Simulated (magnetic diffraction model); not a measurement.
# Which magnetic order? Na2LiHoI6

Space group Fm-3m (no. 225), a = 11.4880 Å.

```csv
site,atom,x,y,z
4a,Ho,0,0,0
24e,I,0,0,0.7529
8c,Na,1/4,3/4,3/4
4b,Li,1/2,0,0
```

The compound is invented for this exercise: a known structure type with other elements, its cell scaled to their sizes and not relaxed.

Only Ho is taken to order (form factors of Ho3+); orders and moment sizes are assumed, and not adapted to the symmetry. Radiation: neutrons of λ = 1.594 Å, 5° to 55°; isotropic B of 0.24 Å² (Ho), 0.28 Å² (I), 0.44 Å² (Na) and 0.7 Å² (Li). The intensities are simulated: I ∝ L Σ (|F_N|² + |F_M⊥|²) for unpolarised neutrons, with F_M = 2.695 fm/μB × Σ f(s) S exp(2πi Q·r) exp(−B s²) at Q = H ± k (one set where k and −k are equivalent), only the part normal to Q counting and L = 1/(sin²θ cos θ). For collinear order S is the moment m, which repeats by lattice and centring translations R with the sign exp(−2πi k·R). Form factors are spin-only for 3d ions and dipole or tabulated for f ions, scattering lengths are Sears's of 1992, and absorption is left out. A label names one of the reflections at its angle. The strongest nuclear line in the range is 100, and lines under 0.2 are left out.

Above the ordering temperature:

| 2θ (°) | index | I |
| --- | --- | --- |
| 13.80 | (1 1 1) | 36.9 |
| 15.95 | (2 0 0) | 16.8 |
| 22.63 | (2 2 0) | 1.5 |
| 26.61 | (3 1 1) | 26.2 |
| 27.81 | (2 2 2) | 91.2 |
| 32.22 | (4 0 0) | 97.5 |
| 35.20 | (3 3 1) | 13.0 |
| 36.15 | (4 2 0) | 13.9 |
| 39.74 | (4 2 2) | 1.0 |
| 42.26 | (5 1 1) | 17.2 |
| 46.22 | (4 4 0) | 100.0 |
| 48.47 | (5 3 1) | 19.9 |
| 49.20 | (6 0 0) | 10.1 |
| 52.05 | (6 2 0) | 0.7 |
| 54.12 | (5 3 3) | 7.0 |
| 54.80 | (6 2 2) | 78.0 |

Below it (cell unchanged):

```tsv
2θ (°)	I
13.80	106.5
15.95	55.5
22.63	38.1
26.61	77.3
27.81	106.6
32.22	105.7
35.20	39.6
36.15	38.9
39.74	20.8
42.26	39.9
46.22	106.8
48.47	43.7
49.20	24.4
52.05	10.5
54.12	15.9
54.80	86.5
```

**Question.** Find the propagation vector, then choose among these models:
A. collinear moments along [001], 6.7 μB on Ho
B. collinear moments along [111], 6.7 μB on Ho
C. collinear moments along [110], 6.7 μB on Ho

No line moves, and magnetic intensity falls on nuclear lines such as the one at 13.80°, so the magnetic cell equals the chemical primitive cell: k = 0.

Magnetic intensity, observed (below minus above) and for each model:

| 2θ (°) | index | observed | A | B | C |
| --- | --- | --- | --- | --- | --- |
| 13.80 | (1 1 1) | 69.6 | 69.6 | 69.6 | 69.6 |
| 15.95 | (2 0 0) | 38.6 | 38.6 | 38.6 | 38.6 |
| 32.22 | (4 0 0) | 8.2 | 8.2 | 8.2 | 8.2 |
| 35.20 | (3 3 1) | 26.7 | 26.7 | 26.7 | 26.7 |
| 36.15 | (4 2 0) | 25.0 | 25.0 | 25.0 | 25.0 |
| 39.74 | (4 2 2) | 19.8 | 19.8 | 19.8 | 19.8 |
| 42.26 | (5 1 1) | 22.7 | 22.7 | 22.7 | 22.7 |
| 46.22 | (4 4 0) | 6.8 | 6.8 | 6.8 | 6.8 |

Models A, B and C match alike on every line, so these data can't choose among them (such ties are often domains of one structure): a powder sees only the angle between collinear moments and the unique axis of a uniaxial spin configuration, and no direction at all where the configuration is cubic.

The structure used: k = (0 0 0), collinear moments along [001], 6.7 μB on Ho.

[Logs are printed without paths, hosts, clocks, repeated set-up lines and the standing remarks that a program may print on its own settings, such as how far it seeks lower states.]
